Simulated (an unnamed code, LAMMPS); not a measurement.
# A vacancy of Ba at several sites of glassy 38BaO-62TiO2 (mol %) (110 atoms), part 2 of 3

At which site of glassy 38BaO-62TiO2 (mol %) (110 atoms) does a vacancy of Ba cost least, and what about the site decides it?

unnamed code; Kohn-Sham DFT, PBE, PAW (set soft_2), plane waves.

The cell: 16 Ba, 26 Ti and 68 O. The quench rate of 20 K/ps is many orders above laboratory rates. The network of bonds at the start is that of the classical potential that made the cell. Sampling is at Γ alone, for a cell whose shortest periodic width is 12 Å. No spin–orbit coupling is included.

So far. Step 2 (Single point at the start): The r.m.s. force at the start is 0.75 eV/Å. Step 3 (Relaxation): The relaxation converged after 24 steps, 8.49 eV below its start, with a largest force component of 0.047 eV/Å.

## (4) Single point at the relaxed geometry

One more single point at the end of the walk gives the fuller output and checks the residual forces.

The input, input.yaml:

```yaml
crystal:
  lattice:
    - [11.89054, 0.0, 0.0]
    - [0.0, 11.89054, 0.0]
    - [0.0, 0.0, 11.89054]
  atoms:
    - { symbol: Ba, position: [0.09575, 0.83349, 0.62374] }
    - { symbol: Ba, position: [0.25184, 0.51728, 0.62375] }
    - { symbol: Ba, position: [0.64207, 0.18387, 0.63916] }
    - { symbol: Ba, position: [0.52401, 0.5849, 0.00874] }
    - { symbol: Ba, position: [0.04386, 0.25068, 0.45539] }
    - { symbol: Ba, position: [0.2642, 0.32222, 0.97384] }
    [... 98 atom lines left out ...]
    - { symbol: O, position: [0.51993, 0.19235, 0.43718] }
    - { symbol: O, position: [0.29252, 0.13741, 0.42538] }
    - { symbol: O, position: [0.84341, 0.52576, 0.43327] }
    - { symbol: O, position: [0.43691, 0.0739, 0.25447] }
    - { symbol: O, position: [0.8154, 0.08646, 0.78331] }
    - { symbol: O, position: [0.30584, 0.24693, 0.1865] }
kpoints:
  mp_grid: { grid: [1, 1, 1] }
hamiltonian:
  xc: pbe
scf:
  occupations: { method: gaussian, width: 0.05 }
output:
  forces: true
  stress: true
  populations: true
  dos:
    method: { smearing: { sigma: 0.1 } }
    de: 0.1
    projected: { site_lists: { Ba: [Ba], O: [O], Ti: [Ti] } }
  eigenvalues: true
  write_density: true
  write_potential: true
  volumetric_format: npy
  elf: true
```

Run with:

```
$ dft run input.yaml --threads 4 --pin off --max-ram 8192MiB --backend cpu --events-out ev --progress --plain --runs-dir out
```

Numbers of over 12 decimals in the logs are rounded to 6 here.

The log of the run:

```text
[...]
Crystal: 110 atoms, lattice volume = 1681.143 Å³
Basis set: ecut = 420 eV, 32795 PW (Γ), exchange–correlation on 160×160×160 points (8 copies of the dense FFT grid, shifted against one another)
Bands: 550, of which v1, the nominal top of the filled ones, is band 440 counted from 1 (439 counted from 0)
Symmetry: 1 space group operations
[...]
k-points: 1
[...]
SCF iter   1: F=—  HF=-198932.799966 eV  |F-HF|=—  |Δ(HF+E_count)|=         —  Δρ=3.72e-3  dr2=2.91e-1  ethr=1.77e-3  ⟨swp⟩=6.0  Hψ=2341  notcnv=0  defer=13
[...]
SCF iter  12: F=-198932.767976 eV  HF=-198932.767976 eV  |F-HF|=1.98e-8  |Δ(HF+E_count)|=   1.05e-7  Δρ=1.77e-6  dr2=6.97e-8  ethr=1.14e-11  ⟨swp⟩=16.0  Hψ=4232  notcnv=0
SCF 1 converged in 12 iterations: F = -198932.767976 eV  dr2 = 6.97e-8
[...]
SCF converged after 12 iterations
Free energy (F): -198932.767976 eV
[...]
Internal energy: -198932.767976 eV  (E = F + TS)
E sigma→0 (E₀):  -198932.767976 eV
Fermi energy:    8.321188 eV
[...]
--- Forces (eV/Å), atoms counted from 1 ---
  atom   1  Ba     0.00047107     0.02327701    -0.00113374
  atom   2  Ba     0.02148643    -0.01734364     0.01171635
  atom   3  Ba    -0.00778762     0.01055617     0.00267368
  atom   4  Ba    -0.00148998    -0.00546015     0.01997397
  atom   5  Ba    -0.00204342    -0.00320560    -0.00362425
  atom   6  Ba     0.01481823    -0.00470507    -0.00523700
  atom   7  Ba    -0.01467244     0.03842296     0.00077145
  atom   8  Ba    -0.00150060     0.00662748    -0.00368598
  atom   9  Ba    -0.00870706    -0.00147034     0.00491506
  atom  10  Ba     0.01512245    -0.00169993    -0.01749097
  atom  11  Ba    -0.00716778    -0.01202912    -0.00381901
  atom  12  Ba    -0.00413101     0.00859028    -0.00283817
  atom  13  Ba     0.03435910    -0.00273109     0.01959123
  atom  14  Ba    -0.00804747     0.01515880    -0.00337196
[...]
atom 109  O     -0.01220029     0.01148693     0.00024642
  atom 110  O     -0.00389872    -0.01297855    -0.00587112
  max |Σ_I F_I| component: 3.26e-5 eV/Å
--- Stress (GPa, compression-positive) ---
        0.375192       0.158558       0.628844
        0.158558       0.599557       0.044535
        0.628844       0.044535       0.173513
  P = ⅓ Tr σ = 0.3828 GPa (3.828 kbar)
--- Band table (eV) ---
[...]
--- Löwdin populations: 110 sites ---
  site symbol       q [e]
     0     Ba      8.2406
     1     Ba      8.2156
     2     Ba      8.2291
[...]
109      O      6.8979
  spilling = 0.007324 (of n_electrons = 880.000000)
```

It took 50 s on 4 threads of Arm Neoverse V2, shared host; peak memory 2.6 GiB; 3.2 min of CPU time.

Read from the output:

```
free energy                                      : -198932.7680 eV
free energy per atom                             : -1808.4797 eV/atom
SCF cycles                                       : 12
pressure                                         : 0.3828 GPa
r.m.s. force component                           : 0.01312 eV/Å
longest force                                    : 0.05212 eV/Å
Fermi energy                                     : 8.321 eV
gap (highest filled to lowest empty level) : 2.483 eV
spilling of the projection                       : 0.007324
```

Löwdin charges by element and coordination (they lack the spilled electrons, 0.059 e an atom on average):

```csv
element,coordination,atoms,mean charge (e),spread,least,most
Ba,all,16,1.77,0.0093,1.76,1.79
Ba,6,1,1.78,0,1.78,1.78
Ba,7,3,1.78,0.0108,1.76,1.79
Ba,8,6,1.78,0.0087,1.77,1.79
Ba,9,4,1.77,0.0044,1.76,1.77
Ba,10,2,1.76,0.0046,1.76,1.77
O,all,68,-0.797,0.0752,-0.986,-0.636
O,2,1,-0.636,0,-0.636,-0.636
O,3,17,-0.753,0.0668,-0.899,-0.667
O,4,41,-0.812,0.0703,-0.986,-0.693
O,5,9,-0.831,0.054,-0.946,-0.754
Ti,all,26,1.24,0.0458,1.11,1.30
Ti,4,8,1.21,0.0532,1.11,1.28
Ti,5,9,1.26,0.0334,1.21,1.30
Ti,6,9,1.25,0.0377,1.18,1.30
```

Density of states as counts of states in windows of 1 eV (from the Fermi level), total and the larger projections:

```
from (eV)  to (eV)  total   O p  Ti d
      -10       -6    0.0   0.0   0.0
       -6       -5   34.3  24.2   7.6
       -5       -4  106.8  78.2  22.5
       -4       -3  107.3  85.9  14.8
       -3       -2  111.9  98.6   7.9
       -2       -1   47.8  44.3   1.7
       -1        1    0.0   0.0   0.0
        1        2   29.1   3.2  24.5
        2        3   81.3  12.7  61.4
        3        4   77.6  14.2  48.4
```

Between -26 and -10 eV lie 233 more states.

The stored curve holds about 641 of the 880 electrons; the rest, give or take the few that broadening carries across the Fermi level, lie in deeper levels below its range.

The levels nearest the highest filled one (over half full), pooled over k-points and spins:

```
level less the highest filled one (eV)  occupation
                                -0.249           2
                                -0.238           2
                                -0.185           2
                                -0.133           2
                               -0.0552           2
                                     0           2
                                  2.48           0
                                  2.61           0
                                  2.69           0
                                  2.71           0
                                  2.77           0
                                  2.89           0
```

Electrostatic potential energy in the ac plane at fractional y = 0.329, with atoms of Ba and Ti and O within 0.2 Å of it. With pseudopotentials it is smooth inside the atoms' cores, unlike the true potential.

Values in eV, 13 rows by 16 columns, each cell a mean:
```
 10  10   5 -22 -30 -15   6   4 -11  -3   1 -21 -17 -10 -26   6
 12  12  10   2  -4   4   8 -11 -30 -17 -11 -12   8  10   8  11
 10  10   5   8  10  12  11   3 -10  -1  -6  -6  11   6  -2   3
  9   2 -15  -3  10  13  13  12  11  10  11  12  11   5  -4   2
 11   8   1  -2   6  12  10 -17  -1  11  10   8   9  11   9  10
  9   9  11 -12  -7   3  -5 -11   5  12  11   4   3  12  11  10
 -6  -2   9  12  11  -2 -15   2  12  13  10   4   1   8  10   6
 -5  -1   8  12  13   0   1  10  11  12   9   2  -3   1  10   6
 10  10  11  12  13  12   9  -3  -9   3   9  10   4  -2  11  11
 13  13  12  11  12  12   3 -26 -31 -14   8  11  10  10  11  12
 11   9  13  12  11  11   7 -10 -17  -1  10 -15 -15  10  10  11
 -6 -18  10   9   7   9  10  10   7   9  10  -6  -5  10  10   6
  2   7   7 -13 -22  -7   8  11 -22 -17   1 -24 -20   2  -2   3
```
Columns run along a (11.9 Å; values clipped at the 3rd and 97th percentile), rows up along c (11.9 Å). Atoms in or near the plane, at fractional coordinates: Ba at (0.26, 0.97), Ba at (0.51, 0.25), Ti at (0.53, 0.87), Ti at (0.73, 0.99), O at (0.74, 0.16), O at (0.55, 0.02), O at (0.68, 0.84), O at (0.89, 0.97), O at (0.47, 0.62).

ELF in the ac plane at fractional y = 0.329, with atoms of Ba and Ti and O within 0.2 Å of it. It is the smooth field of the valence electrons, not physical close to the nuclei.

Values, 13 rows by 16 columns, each cell a mean:
```
0.05 0.03 0.31 0.73 0.31 0.78 0.18 0.20 0.51 0.44 0.22 0.41 0.36 0.64 0.69 0.62
0.02 0.16 0.25 0.36 0.56 0.35 0.06 0.35 0.37 0.39 0.64 0.66 0.26 0.27 0.39 0.19
0.06 0.35 0.52 0.28 0.05 0.01 0.04 0.10 0.37 0.27 0.73 0.76 0.29 0.30 0.63 0.39
0.14 0.12 0.35 0.17 0.07 0.02 0.12 0.31 0.24 0.06 0.14 0.14 0.06 0.40 0.72 0.35
0.12 0.05 0.22 0.54 0.62 0.16 0.54 0.73 0.74 0.16 0.10 0.53 0.61 0.18 0.13 0.08
0.11 0.08 0.38 0.78 0.75 0.20 0.34 0.62 0.66 0.13 0.21 0.72 0.73 0.33 0.02 0.04
0.75 0.63 0.16 0.32 0.23 0.25 0.38 0.12 0.10 0.02 0.06 0.18 0.16 0.09 0.04 0.36
0.70 0.64 0.18 0.02 0.37 0.74 0.65 0.18 0.03 0.04 0.05 0.10 0.37 0.63 0.31 0.28
0.09 0.07 0.02 0.01 0.16 0.43 0.34 0.47 0.63 0.36 0.04 0.15 0.65 0.77 0.42 0.03
0.03 0.03 0.01 0.03 0.14 0.15 0.33 0.65 0.26 0.78 0.15 0.30 0.27 0.21 0.09 0.01
0.49 0.59 0.24 0.07 0.47 0.52 0.21 0.71 0.69 0.48 0.32 0.73 0.71 0.39 0.03 0.10
0.63 0.78 0.49 0.11 0.25 0.19 0.05 0.16 0.42 0.37 0.22 0.59 0.58 0.23 0.06 0.13
0.21 0.46 0.25 0.72 0.66 0.69 0.12 0.49 0.71 0.73 0.30 0.43 0.39 0.40 0.63 0.23
```
Columns run along a (11.9 Å), rows up along c (11.9 Å). Atoms in or near the plane, at fractional coordinates: Ba at (0.26, 0.97), Ba at (0.51, 0.25), Ti at (0.53, 0.87), Ti at (0.73, 0.99), O at (0.74, 0.16), O at (0.55, 0.02), O at (0.68, 0.84), O at (0.89, 0.97), O at (0.47, 0.62).

Filled and empty levels are parted by 2.48 eV (at Γ alone); a semilocal functional tends to put such gaps too low. In a disordered cell it changes from sample to sample, and tail or defect levels can set it. Mean Löwdin charges: Ba +1.77, O -0.80, Ti +1.24 e (they miss 0.73 % of the electrons, so they add up to more than the cell's charge). The largest share in the top eV of filled states is O p (94 % of the projected weight), and in the lowest eV of empty states Ti d (85 % of the projected weight).

## (5) Vacancy of Ba, site Ba4

The site has 6 bonded neighbours (O6) at 2.78 Å on average, by cutoffs that count no bonds between two metal atoms or like ions. The change is made in the relaxed cell and the atoms are relaxed again, with spin allowed.

The input, input.yaml:

```yaml
crystal:
  lattice:
    - [11.89054, 0.0, 0.0]
    - [0.0, 11.89054, 0.0]
    - [0.0, 0.0, 11.89054]
  atoms:
    - { symbol: Ba, position: [0.09575, 0.83349, 0.62374] }
    - { symbol: Ba, position: [0.25184, 0.51728, 0.62375] }
    - { symbol: Ba, position: [0.64207, 0.18387, 0.63916] }
    - { symbol: Ba, position: [0.04386, 0.25068, 0.45539] }
    - { symbol: Ba, position: [0.2642, 0.32222, 0.97384] }
    - { symbol: Ba, position: [0.5091, 0.32271, 0.25222] }
    - { symbol: Ba, position: [0.90854, 0.51082, 0.17282] }
    [... atom lines 8 to 109 left out ...]
magnetization:
  spin_polarized: true
kpoints:
  mp_grid: { grid: [1, 1, 1] }
hamiltonian:
  xc: pbe
scf:
  occupations: { method: fermi_dirac, width: 0.025 }
  lower_state_search: "off"
output:
  forces: true
  eigenvalues: true
relax:
  f_tol: 0.05
  max_steps: 90
```

The log of the run:

```text
[...]
Crystal: 109 atoms, lattice volume = 1681.143 Å³
Basis set: ecut = 420 eV, 32795 PW (Γ), exchange–correlation on 160×160×160 points (8 copies of the dense FFT grid, shifted against one another)
Bands: 546, of which v1, the nominal top of the filled ones, is band 435 counted from 1 (434 counted from 0)
Symmetry: 1 space group operations
[...]
k-points: 1
[...]
Starting moments: Σ|m| = 3.6 μB on 6 of 109 sites
[...]
SCF iter   1: F=—  HF=-193000.240965 eV  |F-HF|=—  |Δ(HF+E_count)|=         —  Δρ=2.99e-2 (↑2.76e-2 ↓2.99e-2)  dr2=1.28e2  dr2_m=1.01e0  M=1.516 μB ∫|m|=2.564 μB  β_m=0.30  ethr=3.10e-3  ⟨swp⟩=7.0  Hψ=5014  notcnv=0  defer=61
[...]
spin=Collinear: Resta preconditioning applied to the charge; magnetization (m = ρ↑ − ρ↓) channel mixes plain (no charge-response kernel on spin).
SCF iter   2: F=—  HF=-192986.321365 eV  |F-HF|=—  |Δ(HF+E_count)|=    1.39e1  Δρ=2.15e-2 (↑1.90e-2 ↓2.15e-2)  dr2=5.92e1  dr2_m=6.30e-1  M=0.857 μB ∫|m|=1.798 μB  β_m=0.30  ethr=3.10e-3  ⟨swp⟩=2.5  Hψ=1855  notcnv=0  defer=208
[...]
spin=Collinear: Kerker preconditioning applied to the charge; magnetization (m = ρ↑ − ρ↓) channel mixes plain (no charge-response kernel on spin).
SCF iter   3: F=—  HF=-192980.844913 eV  |F-HF|=—  |Δ(HF+E_count)|=    5.48e0  Δρ=1.48e-2 (↑1.38e-2 ↓1.48e-2)  dr2=3.00e1  dr2_m=2.57e-1  M=1.445 μB ∫|m|=2.132 μB  β_m=0.30  ethr=3.10e-3  ⟨swp⟩=3.0  Hψ=1786  notcnv=0  defer=206
[...]
SCF iter   7: F=—  HF=-192974.190232 eV  |F-HF|=—  |Δ(HF+E_count)|=   2.92e-2  Δρ=3.21e-3 (↑3.10e-3 ↓3.21e-3)  dr2=8.59e-1  dr2_m=5.16e-2  M=1.955 μB ∫|m|=2.448 μB  β_m=0.30  ethr=2.29e-4  ⟨swp⟩=3.0  Hψ=1272  notcnv=0  defer=206
[...]
spin-set hold released at iteration 7 (site moments contracting): the magnetisation degrees of freedom join the quasi-Newton model from the next iteration; the mixer history was flushed
SCF iter   8: F=—  HF=-192974.227651 eV  |F-HF|=—  |Δ(HF+E_count)|=   3.74e-2  Δρ=2.69e-3 (↑2.43e-3 ↓2.69e-3)  dr2=6.71e-1  dr2_m=3.68e-2  M=1.943 μB ∫|m|=2.438 μB  β_m=0.65  ethr=9.87e-5  ⟨swp⟩=2.0  Hψ=900  notcnv=0  defer=206
[...]
SCF iter  13: F=—  HF=-192974.334176 eV  |F-HF|=—  |Δ(HF+E_count)|=   3.21e-3  Δρ=2.06e-3 (↑4.14e-4 ↓2.06e-3)  dr2=1.32e-1  dr2_m=1.62e-2  M=1.943 μB ∫|m|=2.435 μB  β_m=0.44  ethr=1.96e-5  ⟨swp⟩=2.0  Hψ=1386  notcnv=0  defer=206
[...]
SCF iter  25: F=-192974.333530 eV  HF=-192974.333566 eV  |F-HF|=3.62e-5  |Δ(HF+E_count)|=   1.26e-6  Δρ=4.13e-5 (↑5.87e-6 ↓4.13e-5)  dr2=4.44e-5  dr2_m=6.43e-6  M=1.973 μB ∫|m|=2.470 μB  β_m=0.35  ethr=3.82e-9  ⟨swp⟩=2.0  Hψ=2822  notcnv=0
SCF iter  26: F=-192974.333562 eV  HF=-192974.333565 eV  |F-HF|=2.84e-6  |Δ(HF+E_count)|=   1.10e-6  Δρ=1.30e-5 (↑3.00e-6 ↓1.30e-5)  dr2=4.06e-6  dr2_m=7.30e-7  M=1.973 μB ∫|m|=2.470 μB  ethr=3.82e-9  ⟨swp⟩=2.0  Hψ=2695  notcnv=0
SCF 1 converged in 26 iterations: F = -192974.333562 eV  dr2 = 4.06e-6
[...]
relax step   1: F+E_penalty+E_count = -192974.33356214 eV  Δ(F+E_penalty+E_count) = +0.000e0 eV  max|allowed force component| = 1.430e0 eV/Å  Δτ_max = 0.0000 Å  (26 SCF iters, dr2 threshold 6.25e-5 eV, accepted)
[... from here on, the SCF cycles and remarks between the steps are left out ...]
relax step   2: F+E_penalty+E_count = -192975.14348876 eV  Δ(F+E_penalty+E_count) = -8.099e-1 eV  max|allowed force component| = 6.255e-1 eV/Å  Δτ_max = 0.1949 Å  (23 SCF iters, dr2 threshold 1.00e-4 eV, accepted)
relax step   3: F+E_penalty+E_count = -192975.41349730 eV  Δ(F+E_penalty+E_count) = -2.700e-1 eV  max|allowed force component| = 4.302e-1 eV/Å  Δτ_max = 0.1944 Å  (21 SCF iters, dr2 threshold 2.45e-5 eV, accepted)
relax step   4: F+E_penalty+E_count = -192975.58182778 eV  Δ(F+E_penalty+E_count) = -1.683e-1 eV  max|allowed force component| = 3.820e-1 eV/Å  Δτ_max = 0.2000 Å  (15 SCF iters, dr2 threshold 3.54e-5 eV, accepted)
relax step   5: F+E_penalty+E_count = -192975.65126448 eV  Δ(F+E_penalty+E_count) = -6.944e-2 eV  max|allowed force component| = 1.990e-1 eV/Å  Δτ_max = 0.0584 Å  (11 SCF iters, dr2 threshold 6.90e-5 eV, accepted)
relax step   6: F+E_penalty+E_count = -192975.73418108 eV  Δ(F+E_penalty+E_count) = -8.292e-2 eV  max|allowed force component| = 2.920e-1 eV/Å  Δτ_max = 0.2000 Å  (21 SCF iters, dr2 threshold 1.08e-5 eV, accepted)
relax step   7: F+E_penalty+E_count = -192975.78056749 eV  Δ(F+E_penalty+E_count) = -4.639e-2 eV  max|allowed force component| = 1.861e-1 eV/Å  Δτ_max = 0.0450 Å  (11 SCF iters, dr2 threshold 2.31e-5 eV, accepted)
relax step   8: F+E_penalty+E_count = -192975.83624058 eV  Δ(F+E_penalty+E_count) = -5.567e-2 eV  max|allowed force component| = 2.179e-1 eV/Å  Δτ_max = 0.0767 Å  (13 SCF iters, dr2 threshold 1.41e-5 eV, accepted)
relax step   9: F+E_penalty+E_count = -192975.86260581 eV  Δ(F+E_penalty+E_count) = -2.637e-2 eV  max|allowed force component| = 2.754e-1 eV/Å  Δτ_max = 0.0936 Å  (12 SCF iters, dr2 threshold 1.93e-5 eV, accepted)
relax step  10: F+E_penalty+E_count = -192975.89631608 eV  Δ(F+E_penalty+E_count) = -3.371e-2 eV  max|allowed force component| = 1.145e-1 eV/Å  Δτ_max = 0.0359 Å  (9 SCF iters, dr2 threshold 7.59e-5 eV, accepted)
relax step  11: F+E_penalty+E_count = -192975.88271442 eV  Δ(F+E_penalty+E_count) = +1.360e-2 eV  max|allowed force component| = 3.017e-1 eV/Å  Δτ_max = 0.2000 Å  (21 SCF iters, rejected (line search))
relax step  12: F+E_penalty+E_count = -192975.94302073 eV  Δ(F+E_penalty+E_count) = -4.670e-2 eV  max|allowed force component| = 1.133e-1 eV/Å  Δτ_max = 0.0971 Å  (20 SCF iters, accepted)
relax step  13: F+E_penalty+E_count = -192975.95741010 eV  Δ(F+E_penalty+E_count) = -1.439e-2 eV  max|allowed force component| = 1.350e-1 eV/Å  Δτ_max = 0.0965 Å  (17 SCF iters, accepted)
relax step  14: F+E_penalty+E_count = -192975.96807356 eV  Δ(F+E_penalty+E_count) = -1.066e-2 eV  max|allowed force component| = 1.021e-1 eV/Å  Δτ_max = 0.0261 Å  (10 SCF iters, dr2 threshold 1.79e-5 eV, accepted)
relax step  15: F+E_penalty+E_count = -192975.97758172 eV  Δ(F+E_penalty+E_count) = -9.508e-3 eV  max|allowed force component| = 8.031e-2 eV/Å  Δτ_max = 0.0251 Å  (12 SCF iters, dr2 threshold 5.95e-6 eV, accepted)
relax step  16: F+E_penalty+E_count = -192975.98749822 eV  Δ(F+E_penalty+E_count) = -9.917e-3 eV  max|allowed force component| = 9.307e-2 eV/Å  Δτ_max = 0.0538 Å  (13 SCF iters, dr2 threshold 3.69e-6 eV, accepted)
relax step  17: F+E_penalty+E_count = -192975.99794854 eV  Δ(F+E_penalty+E_count) = -1.045e-2 eV  max|allowed force component| = 9.906e-2 eV/Å  Δτ_max = 0.0587 Å  (11 SCF iters, dr2 threshold 5.36e-6 eV, accepted)
relax step  18: F+E_penalty+E_count = -192976.00216518 eV  Δ(F+E_penalty+E_count) = -4.217e-3 eV  max|allowed force component| = 1.644e-1 eV/Å  Δτ_max = 0.0504 Å  (10 SCF iters, dr2 threshold 9.81e-6 eV, accepted)
relax step  19: F+E_penalty+E_count = -192976.00945682 eV  Δ(F+E_penalty+E_count) = -7.292e-3 eV  max|allowed force component| = 1.408e-1 eV/Å  Δτ_max = 0.0478 Å  (11 SCF iters, dr2 threshold 2.70e-5 eV, accepted)
relax step  20: F+E_penalty+E_count = -192976.01445427 eV  Δ(F+E_penalty+E_count) = -4.997e-3 eV  max|allowed force component| = 7.529e-2 eV/Å  Δτ_max = 0.0159 Å  (8 SCF iters, dr2 threshold 1.46e-5 eV, accepted)
relax step  21: F+E_penalty+E_count = -192976.01998883 eV  Δ(F+E_penalty+E_count) = -5.535e-3 eV  max|allowed force component| = 4.549e-2 eV/Å  Δτ_max = 0.0239 Å  (12 SCF iters, accepted)
SCF converged after 12 iterations
Magnetization: 1.9981 μB (435.9991 up, 434.0009 down)
Absolute magnetization: 2.3864 μB (∫|ρ↑−ρ↓|, with the PAW one-centre terms)
[...]
Per-site moments (μB) at R_I (Å): [(-0.000468492, 1.076484), (-0.000920457, 1.080745), (-0.00101282, 1.079313), (0.00183619, 1.046434), (0.000181203, 1.038890), [...]
Free energy (F): -192976.019989 eV
[...]
Internal energy: -192976.016859 eV  (E = F + TS)
E sigma→0 (E₀):  -192976.018424 eV
Entropy (-TS):   -0.003129 eV (-0.029 meV/atom)
Fermi energy:    6.787311 eV
[...]
Σ components = -192976.019989   (vs F -192976.019989, Δ=0.00e0)
--- Forces (eV/Å), atoms counted from 1 ---
  atom   1  Ba     0.00758355    -0.00074621    -0.00165510
  atom   2  Ba    -0.00049324    -0.00307594    -0.00084421
  atom   3  Ba     0.00087374     0.00288577    -0.00471878
  atom   4  Ba    -0.00294860    -0.00556161     0.00043855
[...]
atom 109  O      0.00602965     0.00202404    -0.00997313
  max |Σ_I F_I| component: 9.08e-5 eV/Å
--- Band table (eV) ---
[...]
--- Relaxed structure (21 steps of the walk, 20 accepted, 0 SCFs on fresh bases) ---
  F+E_penalty+E_count = -192976.01998883 eV   max|allowed force component| = 4.549e-2 eV/Å
  atoms:
    - { symbol: Ba, position: [0.095904, 0.838371, 0.632623] }
    - { symbol: Ba, position: [0.262866, 0.508970, 0.646658] }
    - { symbol: Ba, position: [0.634749, 0.186590, 0.639044] }
    - { symbol: Ba, position: [0.044835, 0.268527, 0.450095] }
[...]
- { symbol: O, position: [0.314360, 0.222348, 0.164922] }
```

The job ended after 29 min (4 threads; peak memory 4.5 GiB; 1.9 h of CPU time).

The relaxation converged after 21 steps, 1.69 eV below its start, with a largest force component of 0.045 eV/Å.

(Part 2 of 3 ends here.)

[Logs are printed without paths, hosts, clocks, repeated set-up lines and the standing remarks that a program may print on its own settings, such as how far it seeks lower states.]

[Hosts, paths, dates, database ids (printed as entryN), source tags and the programs' standing remarks are cut or masked in the printed files.]
